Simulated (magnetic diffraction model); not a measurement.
# CrAgBiS4 below its ordering temperature

Space group Cmcm (no. 63), a = 7.0040 Å, b = 10.6600 Å, c = 8.2920 Å.

| site | atom | x | y | z |
| --- | --- | --- | --- | --- |
| 4c | Bi | 1/2 | 0.6454 | 1/4 |
| 4b | Ag | 1/2 | 0 | 0 |
| 4c | Cr | 1/2 | 0.2939 | 1/4 |
| 8f | S | 1/2 | 0.7581 | 0.0603 |
| 8g | S | 0.7691 | 0.9621 | 3/4 |

The compound is invented for this exercise: a known structure type with other elements, its cell scaled to their sizes and not relaxed.

Only Cr is taken to order (form factors of Cr4+); orders and moment sizes are assumed, and not adapted to the symmetry. Radiation: neutrons of λ = 1.594 Å, 3° to 45°; isotropic B of 0.36 Å² (Bi), 0.41 Å² (Ag), 0.5 Å² (Cr) and 0.69 Å² (S). The intensities are simulated: I ∝ L Σ (|F_N|² + |F_M⊥|²) for unpolarised neutrons, with F_M = 2.695 fm/μB × Σ f(s) S exp(2πi Q·r) exp(−B s²) at Q = H ± k (one set where k and −k are equivalent), only the part normal to Q counting and L = 1/(sin²θ cos θ). For collinear order S is the moment m, which repeats by lattice and centring translations R with the sign exp(−2πi k·R). Form factors are spin-only for 3d ions and dipole or tabulated for f ions, scattering lengths are Sears's of 1992, and absorption is left out. A label names one of the reflections at its angle. The strongest nuclear line in the range is 100, and lines under 0.2 are left out.

Above the ordering temperature:

```
2θ (°)    index      I
 15.65  (1 1 0)    0.4
 19.19  (1 1 1)   35.9
 20.48  (0 2 1)   39.6
 22.17  (0 0 2)   13.5
 26.31  (2 0 0)   52.8
 27.25  (1 1 2)  100.0
 28.19  (0 2 2)    1.2
 29.13  (1 3 0)   59.2
 31.24  (1 3 1)    7.9
 31.60  (2 2 0)   21.5
 33.57  (2 2 1)    5.3
 34.66  (2 0 2)    2.1
 34.80  (0 4 0)    7.3
 36.62  (0 4 1)    2.8
 36.91  (1 3 2)    7.4
 37.19  (1 1 3)    0.9
 37.91  (0 2 3)   14.1
 38.94  (2 2 2)   42.9
 40.91  (3 1 0)    0.5
 41.65  (0 4 2)   20.6
 42.50  (3 1 1)    6.1
 44.15  (2 4 0)    0.7
```
(The table stops after 22 lines; 1 more lie at higher angle.)

Below it (cell unchanged):

```csv
2θ (°),I
9.56,3.1
15.47,8.0
15.65,0.4
18.35,5.7
19.19,35.9
20.48,39.6
20.88,4.3
22.06,2.3
22.17,13.5
23.21,1.1
24.22,1.7
26.19,1.7
26.31,52.8
27.25,100.0
28.11,1.1
28.19,1.2
28.93,0.9
28.95,0.5
29.13,59.2
29.86,1.6
31.24,7.9
31.47,1.3
31.57,0.9
31.60,21.5
33.57,5.3
33.83,0.7
33.87,1.1
34.57,1.0
34.66,2.1
34.80,7.3
35.41,0.8
36.06,0.9
36.08,0.5
36.62,2.8
36.77,0.8
36.85,0.2
```
(The table stops after 36 lines; 22 more lie at higher angle.)

**Question.** Check that the new lines index with k = (1/2 1/2 1/2), then choose among these models:
A. collinear moments along [111], 1.75 μB on Cr; signs + at (1/2, 0.2939, 1/4), − at (1/2, 0.7061, 3/4)
B. collinear moments along [111], 1.75 μB on Cr; signs + at (1/2, 0.2939, 1/4), + at (1/2, 0.7061, 3/4)
C. collinear moments along [010], 1.75 μB on Cr; signs + at (1/2, 0.2939, 1/4), − at (1/2, 0.7061, 3/4)
D. collinear moments along [010], 1.75 μB on Cr; signs + at (1/2, 0.2939, 1/4), + at (1/2, 0.7061, 3/4)

The new lines index as (1/2 1/2 1/2) at 9.56°, (1/2 -3/2 1/2) at 15.47°, (1/2 1/2 -3/2) at 18.35° and (3/2 -1/2 1/2) at 20.88°, that is as H ± k with k = (1/2 1/2 1/2), one of 2 inequivalent arms of its star (k and −k counted as one), which a powder can't tell apart. Half indices mean that the moments reverse under translations with k·R a half-integer, and the magnetic cell has twice the primitive volume.

Magnetic intensity, observed (below minus above) and for each model:

| 2θ (°) | index | observed | A | B | C | D |
| --- | --- | --- | --- | --- | --- | --- |
| 9.56 | (1/2 1/2 1/2) | 3.1 | 3.1 | 22.0 | 19.8 | 19.8 |
| 15.47 | (1/2 -3/2 1/2) | 8.0 | 8.0 | 6.2 | 2.7 | 2.7 |
| 18.35 | (1/2 1/2 3/2) | 5.7 | 5.7 | 2.0 | 5.6 | 5.6 |
| 22.06 | (1/2 -3/2 3/2) | 2.3 | 2.3 | 3.5 | 2.5 | 2.5 |
| 24.22 | (3/2 3/2 1/2) | 1.7 | 1.7 | 0.9 | 2.2 | 2.2 |
| 28.93 | (1/2 1/2 5/2) | 0.9 | 0.9 | 1.7 | 1.9 | 1.9 |
| 28.95 | (3/2 3/2 3/2) | 0.5 | 0.5 | 1.5 | 1.5 | 1.5 |
| 31.57 | (1/2 -7/2 1/2) | 0.9 | 0.9 | 1.0 | <0.2 | <0.2 |

Model A matches.

The structure used: k = (1/2 1/2 1/2), collinear moments along [111], 1.75 μB on Cr; signs + at (1/2, 0.2939, 1/4), − at (1/2, 0.7061, 3/4).

[Logs are printed without paths, hosts, clocks, repeated set-up lines and the standing remarks that a program may print on its own settings, such as how far it seeks lower states.]
